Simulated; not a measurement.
# 3-layer 2H-GdCl2 (2H stacking) in a perpendicular field, part 2 of 4

Aim: how the 3-layer 2H-GdCl2 (2H stacking) screens a field along its normal, and what the field does to its bands. A positive field points along +c.

Plane-wave DFT, PBE-D4, built-in PAW.

So far. Step 2 (Relaxation): The lattice constant a goes from 3.818 to 3.775 Å.

## (3) Single point, field 0

A sawtooth potential applies the field, turning back in the middle of the vacuum. With the dipole correction the typed value is the field outside the slab. The induced dipole is small, so the SCF threshold is tight.

The cell differs from the one that the last finished run ended in (c 66.023 → 34.392 Å).

File input.yaml:

```yaml
crystal:
  lattice:
    - [3.7754081932, 0.0, 0.0]
    - [-1.8877040966, 3.269599405, 0.0]
    - [0.0, 0.0, 34.3924036577]
  atoms:
    - { symbol: Cl, position: [0.3333333333, 0.6666666667, 0.2616856934], spin: 0.01 }
    - { symbol: Gd, position: [0.0, 0.0, 0.3118788728], spin: 7.11 }
    - { symbol: Cl, position: [0.3333333333, 0.6666666667, 0.3619111244], spin: 0.01 }
    - { symbol: Cl, position: [0.0, 0.0, 0.4499697028], spin: 0.01 }
    - { symbol: Gd, position: [0.3333333333, 0.6666666667, 0.5], spin: 7.11 }
    - { symbol: Cl, position: [0.0, 0.0, 0.5500302972], spin: 0.01 }
    - { symbol: Cl, position: [0.3333333333, 0.6666666667, 0.6380888756], spin: 0.01 }
    - { symbol: Gd, position: [0.0, 0.0, 0.6881211272], spin: 7.11 }
    - { symbol: Cl, position: [0.3333333333, 0.6666666667, 0.7383143066], spin: 0.01 }
magnetization:
  spin_polarized: true
kpoints:
  mp_grid: { grid: [12, 12, 1] }
  band_path:
    path: [[0, 0, 0], [0.5, 0, 0], [0.33333333, 0.33333333, 0], [0, 0, 0]]
    npoints: 16
hamiltonian:
  xc: pbe
  dispersion: d4
scf:
  occupations: { method: fermi_dirac, width: 0.02585 }
  convergence: { dr2_threshold: 1.0e-10 }
efield:
  axis: 3
  dipole_correction: true
  ramp_position: 0.97
  ramp_width: 0.06
  amplitude: 0
output:
  dos: { projected: true, e_range: [-6, 5] }
  bader: true
  write_potential: true
  write_density: true
  volumetric_format: npy
  elf: true
```

Command:

```console
dft run input.yaml --threads 4 --pin off --max-ram 12288MiB --backend cpu --events-out ev --progress --plain --runs-dir out
```

Numbers of over 12 decimals in the logs are rounded to 6 here.

The program printed:

```text
Gd: projections on atomic orbitals take those of the free atom [Kr 4d10] 4f7 5s2 5p6 5d1 6s2, of charge +0.00 (hamiltonian.pseudopotentials.projection_atoms); the dataset's partial waves leave at most 2.5e-4 of an orbital's norm unspanned inside its sphere
[...]
Crystal: 9 atoms, lattice volume = 424.542 Å³
Basis set: ecut = 420 eV, 8359 PW (Γ)
Bands: 71, of which v1, the nominal top of the filled ones, is band 48 counted from 1 (47 counted from 0)
Symmetry: 6 space group operations
k-points: 19 of 144 (time reversal used)
[...]
Starting moments: Σ|m| = 21.39 μB on 9 of 9 sites
[...]
SCF iter   1: F=—  HF=-34490.853723 eV  |F-HF|=—  |Δ(HF+E_count)|=         —  Δρ=1.44e-2 (↑9.58e-3 ↓1.44e-2)  dr2=2.98e0  dr2_m=2.70e-1  M=21.978 μB ∫|m|=22.078 μB  β_m=1.00  ethr=3.06e-3  p=0.000 e·Å  D=2.18e-13 V/Å  ΔV_dip=-0.00 eV  dr2_dipole=6.52e-8  V_vac-E_F(+/−)=5.11/5.11 eV  ⟨swp⟩=1.3  Hψ=14014  notcnv=0
[...]
efield: sawtooth ramp at fractional position 0.9700 (set: `efield.ramp_position`, or a place that a band, a saddle search or an elastic batch's reference lends), width 0.0600; the density the first Hamiltonian is built on has a dipole p = 0.000 e·Å; the dipole correction subtracts the counter field D = 2.18e-13 V/Å, which shifts the + side's vacuum level by -0.00 eV against the − side's; the planar-averaged density in the ramp window peaks in size at 5.5e-8 e/Å³
[...]
SCF iter   2: F=—  HF=-34492.048669 eV  |F-HF|=—  |Δ(HF+E_count)|=    1.19e0  Δρ=6.28e-3 (↑5.18e-3 ↓6.28e-3)  dr2=7.90e-1  dr2_m=1.86e-2  M=22.454 μB ∫|m|=22.602 μB  β_m=0.45  ethr=3.06e-3  p=0.000 e·Å  D=1.93e-6 V/Å  ΔV_dip=-0.00 eV  dr2_dipole=9.65e-9  V_vac-E_F(+/−)=4.58/4.58 eV  ⟨swp⟩=2.7  Hψ=4877  notcnv=0  defer=2
density mixer auto → msr1: a metal under ldos (density of states about μ 2.80 of a free-electron gas's, 88 screened modes)
SCF iter   3: F=—  HF=-34493.573805 eV  |F-HF|=—  |Δ(HF+E_count)|=    1.53e0  Δρ=3.43e-3 (↑3.43e-3 ↓2.61e-3)  dr2=5.93e-2  dr2_m=1.59e-2  M=22.751 μB ∫|m|=22.932 μB  β_m=0.73  ethr=8.23e-4  p=0.000 e·Å  D=1.61e-6 V/Å  ΔV_dip=-0.00 eV  dr2_dipole=3.54e-8  V_vac-E_F(+/−)=4.23/4.23 eV  ⟨swp⟩=3.4  Hψ=5353  notcnv=0  defer=86
[...]
SCF iter  19: F=-34493.924798 eV  HF=-34493.924798 eV  |F-HF|=2.91e-11  |Δ(HF+E_count)|=  2.91e-11  Δρ=6.53e-8 (↑7.96e-9 ↓6.53e-8)  dr2=4.68e-11  dr2_m=4.03e-12  M=23.405 μB ∫|m|=23.578 μB  ethr=1.00e-12  p=0.000 e·Å  D=2.92e-10 V/Å  ΔV_dip=-0.00 eV  dr2_dipole=8.32e-14  V_vac-E_F(+/−)=4.30/4.30 eV  ⟨swp⟩=9.0  Hψ=8004  notcnv=0
SCF 1 converged in 19 iterations: F = -34493.924798 eV  dr2 = 4.68e-11
[...]
NSCF: frozen V_eff on 49 k-points
efield: sawtooth ramp at fractional position 0.9700 (kept from the solve that this one continues, or follows in the run), width 0.0600; the density the first Hamiltonian is built on has a dipole p = 0.000 e·Å; the dipole correction subtracts the counter field D = 2.92e-10 V/Å, which shifts the + side's vacuum level by -0.00 eV against the − side's; the planar-averaged density in the ramp window peaks in size at 5.7e-8 e/Å³
SCF converged after 19 iterations
Magnetization: 23.4050 μB (59.7025 up, 36.2975 down)
Absolute magnetization: 23.5749 μB (∫|ρ↑−ρ↓|, with the PAW one-centre terms)
[...]
Per-site moments (μB) at R_I (Å): [(0.010770, 1.146959), (7.133064, 1.145543), (0.011121, 1.145543), (0.011018, 1.145526), (7.132588, 1.145526), (0.011018, 1.145526), (0.011121, 1.145543), (7.133064, 1.145543), (0.010770, 1.146959)]
Free energy (F): -34493.924798 eV
[...]
Internal energy: -34493.894131 eV  (E = F + TS)
E sigma→0 (E₀):  -34493.909465 eV
Entropy (-TS):   -0.030667 eV (-3.407 meV/atom)
Fermi energy:    2.772167 eV
Dipole field:    D = 0.000000 V/Å  (p = 0.000001 e·Å, saw-weighted, corrected)
Work function:   Φ+ = 4.3043 eV   Φ− = 4.3043 eV
Levels:          The Fermi level and band energies are counted from a zero that moves with the ramp; work functions are not
[...]
--- Band table (eV; the first three rows and the last of 38) ---
  k-point 0 ↑: bands = [... 44 lower, -1.7593, -1.7593, -1.7435, -1.7435, -1.6945, -1.4049, -1.3545, -1.3545, ... 19 higher]
  k-point 1 ↑: bands = [... 44 lower, -1.8717, -1.7620, -1.7305, -1.7185, -1.7110, -1.4900, -1.4441, -1.4069, ... 19 higher]
  k-point 2 ↑: bands = [... 44 lower, -2.1025, -1.8150, -1.7025, -1.6857, -1.6683, -1.6637, -1.6355, -1.5392, ... 19 higher]
  k-point 18 ↓: bands = [... 44 lower, 2.8863, 2.9269, 2.9274, 2.9281, 2.9496, 2.9499, 2.9502, 2.9984, ... 19 higher]
--- Bader charges: 9 sites ---
  site symbol  charge [e]  shift [e]    m [muB]
     0     Cl     -0.7319     0.0000     0.1098
     1     Gd      1.4643     0.0001     7.5809
     2     Cl     -0.7324     0.0000     0.1112
     3     Cl     -0.7321     0.0000     0.1109
     4     Gd      1.4642     0.0001     7.5795
     5     Cl     -0.7321     0.0000     0.1109
     6     Cl     -0.7324     0.0000     0.1112
     7     Gd      1.4643     0.0001     7.5809
     8     Cl     -0.7319     0.0000     0.1098
  estimated error of the sums over rays = 4.8e-4 e
```

Run time: 63 s. Hardware: 4 threads of Intel Xeon Platinum 8559C (Emerald Rapids), shared host; peak memory 1.9 GiB; 4.1 min of CPU time.

This step gave:

```
energy at zero smearing   : -34493.9095 eV
total moment              : 23.41 μB
work function, upper face : 4.304 eV
dipole along the normal   : 6.25e-7 e·Å
```

Running mean over a fixed 2.7 Å (it still follows the layers) of the planar mean; the ramp of the sawtooth is left out. Electron's electrostatic potential energy less the Fermi level against z:

| z (Å) | electron's electrostatic potential energy less the Fermi level (eV) |
| --- | --- |
| 4 | 4.30 |
| 5 | 4.30 |
| 6 | 4.29 |
| 7 | 3.83 |
| 8 | 0.471 |
| 9 | -3.32 |
| 10 | -7.78 |
| 11 | -7.72 |
| 12 | -5.84 |
| 13 | -1.14 |
| 14 | 0.608 |
| 15 | -1.37 |
| 16 | -6.24 |
| 17 | -7.67 |
| 18 | -7.68 |
| 19 | -2.96 |
| 20 | 0.174 |
| 21 | -0.121 |
| 22 | -3.67 |
| 23 | -7.86 |
| 24 | -7.76 |
| 25 | -5.49 |
| 26 | -0.832 |
| 27 | 2.81 |
| 28 | 4.25 |
| 29 | 4.30 |
| 30 | 4.30 |
| 31 | 4.30 |

The density of states has structure finer than the step of the table below, so its rows give means over 0.2 eV, whole bins alone (the curve runs from -6 to 1.99 eV). Peaks (eV: height): total -5.23: 63.0, -5.06: 90.6, -4.95: 88.4, -4.46: 44.5, 0.12: 172, 0.18: 122, 0.26: 132; up -5.86: 20.8, -5.31: 40.6, -5.23: 55.4, -5.06: 83.7, -4.95: 82.2, -4.79: 19.6, -4.26: 19.9; down -4.46: 32.6, 0.12: 171, 0.18: 121, 0.26: 131.

The density of states by energy, zero at the Fermi level; means over each step; values in states/eV a cell:

| energy (eV) | total | up | down |
| --- | --- | --- | --- |
| -5.8 | 16.5 | 8.32 | 8.21 |
| -5.6 | 20.6 | 12.2 | 8.38 |
| -5.4 | 29.5 | 21.1 | 8.34 |
| -5.2 | 39.1 | 31.4 | 7.68 |
| -5.0 | 54.0 | 46.4 | 7.66 |
| -4.8 | 24.3 | 13.4 | 10.8 |
| -4.6 | 20.1 | 9.55 | 10.5 |
| -4.4 | 31.0 | 14.2 | 16.7 |
| -4.2 | 16.9 | 13.6 | 3.30 |
| -4.0 | 2.66 | 1.83 | 0.830 |
| -3.8 | 0.249 | 0.249 | 0 |
| -3.6 | 0 | 0 | 0 |
| -3.4 | 0 | 0 | 0 |
| -3.2 | 0 | 0 | 0 |
| -3.0 | 0 | 0 | 0 |
| -2.8 | 0 | 0 | 0 |
| -2.6 | 0 | 0 | 0 |
| -2.4 | 0 | 0 | 0 |
| -2.2 | 0 | 0 | 0 |
| -2.0 | 0 | 0 | 0 |
| -1.8 | 0 | 0 | 0 |
| -1.6 | 0 | 0 | 0 |
| -1.4 | 0 | 0 | 0 |
| -1.2 | 0 | 0 | 0 |
| -1.0 | 0 | 0 | 0 |
| -0.8 | 0 | 0 | 0 |
| -0.6 | 1.57 | 1.57 | 0 |
| -0.4 | 6.89 | 6.89 | 0 |
| -0.2 | 3.91 | 3.91 | 0 |
| 0.0 | 20.2 | 2.25 | 18.0 |
| 0.2 | 103 | 0.545 | 103 |
| 0.4 | 5.26 | 0.0334 | 5.23 |
| 0.6 | 0 | 0 | 0 |
| 0.8 | 0.0512 | 0 | 0.0512 |
| 1.0 | 1.78 | 0 | 1.78 |
| 1.2 | 4.55 | 0 | 4.55 |
| 1.4 | 4.90 | 0 | 4.90 |
| 1.6 | 3.39 | 0.634 | 2.76 |
| 1.8 | 3.57 | 2.83 | 0.744 |

Projected DOS per atom over height of the atomic layer and energy from the Fermi level. Layers: Cl Gd Cl Cl Gd Cl Cl Gd Cl from below.

Ten even steps from '0' (0.0 states/eV) to '9' (13.2 states/eV), each cell a mean:
```
000000000
000000000
000000000
000000000
060060060
080080080
010010010
000000000
000000000
000000000
000000000
000000000
000000000
000000000
000000000
000000000
000000000
212212212
111111111
191191191
221121122
101101101
```
Columns: height of the atomic layer (Å) from 9 to 25.4 (not evenly spaced); rows upwards: energy from the Fermi level (eV) from -5.96 to 1.96.

Projected DOS per atom, spin up over height of the atomic layer and energy from the Fermi level. Layers: Cl Gd Cl Cl Gd Cl Cl Gd Cl from below.

Values in states/eV, 22 rows by 9 columns, each cell a mean:
```
 0.1  0.7  0.1  0.1  0.7  0.1  0.1  0.7  0.1
 0.0  0.0  0.0  0.0  0.0  0.0  0.0  0.0  0.0
 0.0  0.0  0.0  0.0  0.0  0.0  0.0  0.0  0.0
 0.0  0.0  0.0  0.0  0.0  0.0  0.0  0.0  0.0
 0.0  0.0  0.0  0.0  0.0  0.0  0.0  0.0  0.0
 0.0  0.6  0.0  0.0  0.6  0.0  0.0  0.6  0.0
 0.1  1.6  0.1  0.1  1.6  0.1  0.1  1.6  0.1
 0.0  0.1  0.0  0.0  0.2  0.0  0.0  0.1  0.0
 0.0  0.0  0.0  0.0  0.0  0.0  0.0  0.0  0.0
 0.0  0.0  0.0  0.0  0.0  0.0  0.0  0.0  0.0
 0.0  0.0  0.0  0.0  0.0  0.0  0.0  0.0  0.0
 0.0  0.0  0.0  0.0  0.0  0.0  0.0  0.0  0.0
 0.0  0.0  0.0  0.0  0.0  0.0  0.0  0.0  0.0
 0.0  0.0  0.0  0.0  0.0  0.0  0.0  0.0  0.0
 0.0  0.0  0.0  0.0  0.0  0.0  0.0  0.0  0.0
 0.0  0.0  0.0  0.0  0.0  0.0  0.0  0.0  0.0
 0.4  0.2  0.4  0.5  0.2  0.5  0.4  0.2  0.4
 1.8  1.4  1.8  1.7  1.3  1.7  1.8  1.4  1.8
 0.9  2.0  0.9  0.9  2.1  0.9  0.9  2.0  0.9
 0.7 12.9  0.7  0.7 12.9  0.7  0.7 12.9  0.7
 1.6  3.4  1.3  1.4  3.4  1.4  1.3  3.4  1.6
 1.0  0.7  1.1  1.0  0.6  1.0  1.1  0.7  1.0
```
Columns: height of the atomic layer (Å) from 9 to 25.4 (not evenly spaced); rows upwards: energy from the Fermi level (eV) from -5.96 to 1.96.

Projected DOS per atom, spin down over height of the atomic layer and energy from the Fermi level. Layers: Cl Gd Cl Cl Gd Cl Cl Gd Cl from below.

Ten even steps from '0' (0.0 states/eV) to '9' (10.0 states/eV), each cell a mean:
```
000000000
010010010
000000000
000000000
080080080
090090090
000000000
000000000
000000000
000000000
000000000
000000000
000000000
000000000
000000000
000000000
000000000
101101101
101101101
101101101
100000001
101101101
```
Columns: height of the atomic layer (Å) from 9 to 25.4 (not evenly spaced); rows upwards: energy from the Fermi level (eV) from -5.96 to 1.96.

Deep bands are left out, so band numbers here count from the lowest band kept and differ from the log's. Electronic bands along the path, in eV, zero at the Fermi level; # counts the bands kept:

| point | up #17 | up #18 | up #19 | up #20 | down #16 | down #17 | down #18 | down #19 |
| --- | --- | --- | --- | --- | --- | --- | --- | --- |
| Γ | 0.09 | 0.25 | 0.39 | 1.58 | -0.03 | -0.03 | -0.03 | 0.17 |
| halfway | -0.39 | -0.32 | -0.26 | 2.12 | 0.06 | 0.07 | 0.07 | 0.14 |
| M | -0.63 | -0.54 | -0.46 | 2.64 | 0.08 | 0.08 | 0.08 | 0.13 |
| halfway | -0.33 | -0.27 | -0.22 | 2.79 | 0.08 | 0.08 | 0.08 | 0.12 |
| K | 0.07 | 0.08 | 0.10 | 2.35 | 0.09 | 0.09 | 0.09 | 0.11 |
| halfway | -0.39 | -0.34 | -0.30 | 1.94 | 0.08 | 0.09 | 0.09 | 0.11 |
| Γ | 0.09 | 0.25 | 0.39 | 1.58 | -0.03 | -0.03 | -0.03 | 0.17 |

Spin density in the ca plane at fractional y = 0.667, with atoms of Cl and Gd within 0.2 Å of it.

Ten even steps from '0' (0 e/Å³) to '9' (12 e/Å³), each cell a mean:
```
00000000000000000000000000000000000000000000
00000000000000000000000000000000000000000000
00000000000000000000000000000000000000000000
00000000000000000000000000000000000000000000
00000000000000000000000000000000000000000010
00000000000000000000000000000000000000000264
00000000000000000000000000000000000000000496
00000000000000000000000000000000000000000243
00000000000000000000000000000000000000000000
00000000000000000000000000000000000000000000
```
Columns run along c (16.0 Å, from fractional 0.05 to 0.52 of the cell), rows up along a (3.8 Å). Atoms in or near the plane, at fractional coordinates: Cl at (0.26, 0.33), Cl at (0.36, 0.33), Gd at (0.50, 0.33).

ELF of down spins in the ca plane at fractional y = 0.667, with atoms of Cl and Gd within 0.2 Å of it. It is the smooth field of the valence electrons, not physical close to the nuclei.

Ten even steps from '0' (0.00) to '9' (0.89), each cell a mean:
```
00000000000000000112210254101221001578873000
00000000000000000000000366200000002688885100
00000000000000000134320233112432001578862000
00000000000000013678873100158887300256521354
00000000000000136899997301589999720012115899
00000000000000248998799512798789940000038979
00000000000000258996489612797479950000049837
00000000000000247998899512798799840000028989
00000000000000136899997201489999610022214898
00000000000000013578862111147886200356631232
```
Columns run along c (16.0 Å, from fractional 0.05 to 0.52 of the cell), rows up along a (3.8 Å). Atoms in or near the plane, at fractional coordinates: Cl at (0.26, 0.33), Cl at (0.36, 0.33), Gd at (0.50, 0.33).

Valence density in the ca plane at fractional y = 0.667, with atoms of Cl and Gd within 0.2 Å of it. It is the smooth field of the valence electrons, not physical close to the nuclei.

Ten steps, logarithmic in the rise over the least value, from '0' (0 e/Å³) to '9' (12 e/Å³), each cell a mean:
```
00000000000000000000111232211100000122221111
00000000000000000000001233210000000122221111
00000000000000000001111222211110000112221111
00000000000000000123322111122321000011112333
00000000000000001245543111234543100000124676
00000000000000001355554211245554210000125898
00000000000000001454354211355355310000136999
00000000000000001355553211245554200000125898
00000000000000000234442111234443100001113565
00000000000000000112221122122221000011211222
```
Columns run along c (16.0 Å, from fractional 0.05 to 0.52 of the cell), rows up along a (3.8 Å). Atoms in or near the plane, at fractional coordinates: Cl at (0.26, 0.33), Cl at (0.36, 0.33), Gd at (0.50, 0.33).

The work function of the upper face is 4.30 eV.

## (4) Single point, field 0.1 V/Å

Changes to input.yaml since step 3:

```diff
@@ -31,8 +31,6 @@
   dipole_correction: true
-  ramp_position: 0.97
-  ramp_width: 0.06
-  amplitude: 0
+  ramp_position: 0.9628
+  ramp_width: 0.0744
+  amplitude: 0.1
 output:
-  dos: { projected: true, e_range: [-6, 5] }
-  bader: true
   write_potential: true
@@ -40,2 +38 @@
   volumetric_format: npy
-  elf: true
```

The program printed:

```text
[...]
Crystal: 9 atoms, lattice volume = 424.542 Å³
Basis set: ecut = 420 eV, 8359 PW (Γ)
Bands: 71, of which v1, the nominal top of the filled ones, is band 48 counted from 1 (47 counted from 0)
Symmetry: 6 space group operations
k-points: 19 of 144 (time reversal used)
[...]
Starting moments: Σ|m| = 21.39 μB on 9 of 9 sites
[...]
k-point 1 ↑: bands = [... 44 lower, -1.8690, -1.7629, -1.7331, -1.7189, -1.7083, -1.4904, -1.4435, -1.4085, ... 19 higher]
  k-point 2 ↑: bands = [... 44 lower, -2.1013, -1.8154, -1.7032, -1.6868, -1.6703, -1.6622, -1.6349, -1.5407, ... 19 higher]
  k-point 18 ↓: bands = [... 44 lower, 2.8865, 2.9267, 2.9275, 2.9281, 2.9495, 2.9500, 2.9502, 2.9983, ... 19 higher]
[key lines of the parts left out:]
SCF converged after 20 iterations
Magnetization: 23.4048 μB (59.7024 up, 36.2976 down)
Free energy (F): -34493.930755 eV
Fermi energy:    2.772103 eV
Dipole field:    D = 0.050778 V/Å  (p = 0.119134 e·Å, saw-weighted, corrected)
```

Wall time 54 s (4 threads); peak memory 1.9 GiB.

The dipole is 0.119 e·Å.

## (5) Atoms held, field -0.1 V/Å

Changes to input.yaml since step 4:

```diff
@@ -33,3 +33,3 @@
   ramp_width: 0.0744
-  amplitude: 0.1
+  amplitude: -0.1
 output:
```

The program printed:

```text
[...]
Crystal: 9 atoms, lattice volume = 424.542 Å³
Basis set: ecut = 420 eV, 8359 PW (Γ)
Bands: 71, of which v1, the nominal top of the filled ones, is band 48 counted from 1 (47 counted from 0)
Symmetry: 6 space group operations
k-points: 19 of 144 (time reversal used)
[...]
Starting moments: Σ|m| = 21.39 μB on 9 of 9 sites
[...]
k-point 1 ↑: bands = [... 44 lower, -1.8690, -1.7629, -1.7331, -1.7189, -1.7083, -1.4904, -1.4435, -1.4085, ... 19 higher]
  k-point 2 ↑: bands = [... 44 lower, -2.1013, -1.8154, -1.7032, -1.6868, -1.6703, -1.6622, -1.6349, -1.5407, ... 19 higher]
  k-point 18 ↓: bands = [... 44 lower, 2.8865, 2.9267, 2.9275, 2.9281, 2.9495, 2.9500, 2.9502, 2.9983, ... 19 higher]
[key lines of the parts left out:]
SCF converged after 21 iterations
Magnetization: 23.4048 μB (59.7024 up, 36.2976 down)
Free energy (F): -34493.930755 eV
Fermi energy:    2.772104 eV
Dipole field:    D = -0.050773 V/Å  (p = -0.119121 e·Å, saw-weighted, corrected)
```

The job ended after 58 s (4 threads; peak memory 1.9 GiB).

The dipole is -0.119 e·Å.

## (6) Single point, field 0.5 V/Å

Changes to input.yaml since step 5:

```diff
@@ -31,5 +31,5 @@
   dipole_correction: true
-  ramp_position: 0.9628
-  ramp_width: 0.0744
-  amplitude: -0.1
+  ramp_position: 0.9153
+  ramp_width: 0.1694
+  amplitude: 0.5
 output:
```

The program printed:

```text
[...]
Crystal: 9 atoms, lattice volume = 424.542 Å³
Basis set: ecut = 420 eV, 8359 PW (Γ)
Bands: 71, of which v1, the nominal top of the filled ones, is band 48 counted from 1 (47 counted from 0)
Symmetry: 6 space group operations
k-points: 19 of 144 (time reversal used)
[...]
Starting moments: Σ|m| = 21.39 μB on 9 of 9 sites
[...]
k-point 1 ↑: bands = [... 44 lower, -1.8454, -1.7929, -1.7477, -1.7272, -1.6846, -1.4989, -1.4340, -1.4305, ... 19 higher]
  k-point 2 ↑: bands = [... 44 lower, -2.0866, -1.8231, -1.7300, -1.6993, -1.6891, -1.6389, -1.6291, -1.5585, ... 19 higher]
  k-point 18 ↓: bands = [... 44 lower, 2.8881, 2.9261, 2.9273, 2.9291, 2.9483, 2.9495, 2.9505, 2.9973, ... 19 higher]
[key lines of the parts left out:]
SCF converged after 22 iterations
Magnetization: 23.3995 μB (59.6997 up, 36.3003 down)
Free energy (F): -34494.073684 eV
Fermi energy:    2.771405 eV
Dipole field:    D = 0.253801 V/Å  (p = 0.595460 e·Å, saw-weighted, corrected)
```

The job ended after 62 s (4 threads; peak memory 1.9 GiB; 4 min of CPU time).

The dipole is 0.595 e·Å.

## (7) Single point, field -0.3 V/Å

Changes to input.yaml since step 6:

```diff
@@ -31,6 +31,8 @@
   dipole_correction: true
-  ramp_position: 0.9153
-  ramp_width: 0.1694
-  amplitude: 0.5
+  ramp_position: 0.9607
+  ramp_width: 0.0786
+  amplitude: -0.3
 output:
+  dos: { projected: true, e_range: [-6, 5] }
+  bader: true
   write_potential: true
@@ -38 +40,2 @@
   volumetric_format: npy
+  elf: true
```

The program printed:

```text
[...]
Crystal: 9 atoms, lattice volume = 424.542 Å³
Basis set: ecut = 420 eV, 8359 PW (Γ)
Bands: 71, of which v1, the nominal top of the filled ones, is band 48 counted from 1 (47 counted from 0)
Symmetry: 6 space group operations
k-points: 19 of 144 (time reversal used)
[...]
Starting moments: Σ|m| = 21.39 μB on 9 of 9 sites
[...]
1     Gd      1.4750     0.0001     7.5673
     2     Cl     -0.7329     0.0000     0.1099
     3     Cl     -0.7322     0.0000     0.1109
     4     Gd      1.4642     0.0001     7.5796
     5     Cl     -0.7321     0.0000     0.1109
     6     Cl     -0.7317     0.0000     0.1124
     7     Gd      1.4535     0.0001     7.5927
     8     Cl     -0.7422     0.0000     0.1134
  estimated error of the sums over rays = 5.0e-4 e
[key lines of the parts left out:]
SCF converged after 24 iterations
Magnetization: 23.4033 μB (59.7016 up, 36.2984 down)
Free energy (F): -34493.978402 eV
Fermi energy:    2.771724 eV
Dipole field:    D = -0.152302 V/Å  (p = -0.357326 e·Å, saw-weighted, corrected)
```

Elapsed: 73 s, on 4 threads; peak memory 1.9 GiB.

The dipole is -0.357 e·Å.

(Part 2 of 4 ends here.)

[Logs are printed without paths, hosts, clocks, repeated set-up lines and the standing remarks that a program may print on its own settings, such as how far it seeks lower states.]

[Hosts, paths, dates, database ids (printed as entryN), source tags and the programs' standing remarks are cut or masked in the printed files.]

[Maps of the electrostatic potential energy from the program leave out the sawtooth potential of an applied field or a dipole correction, so their vacuum need not be flat; planar profiles and work functions include it.]
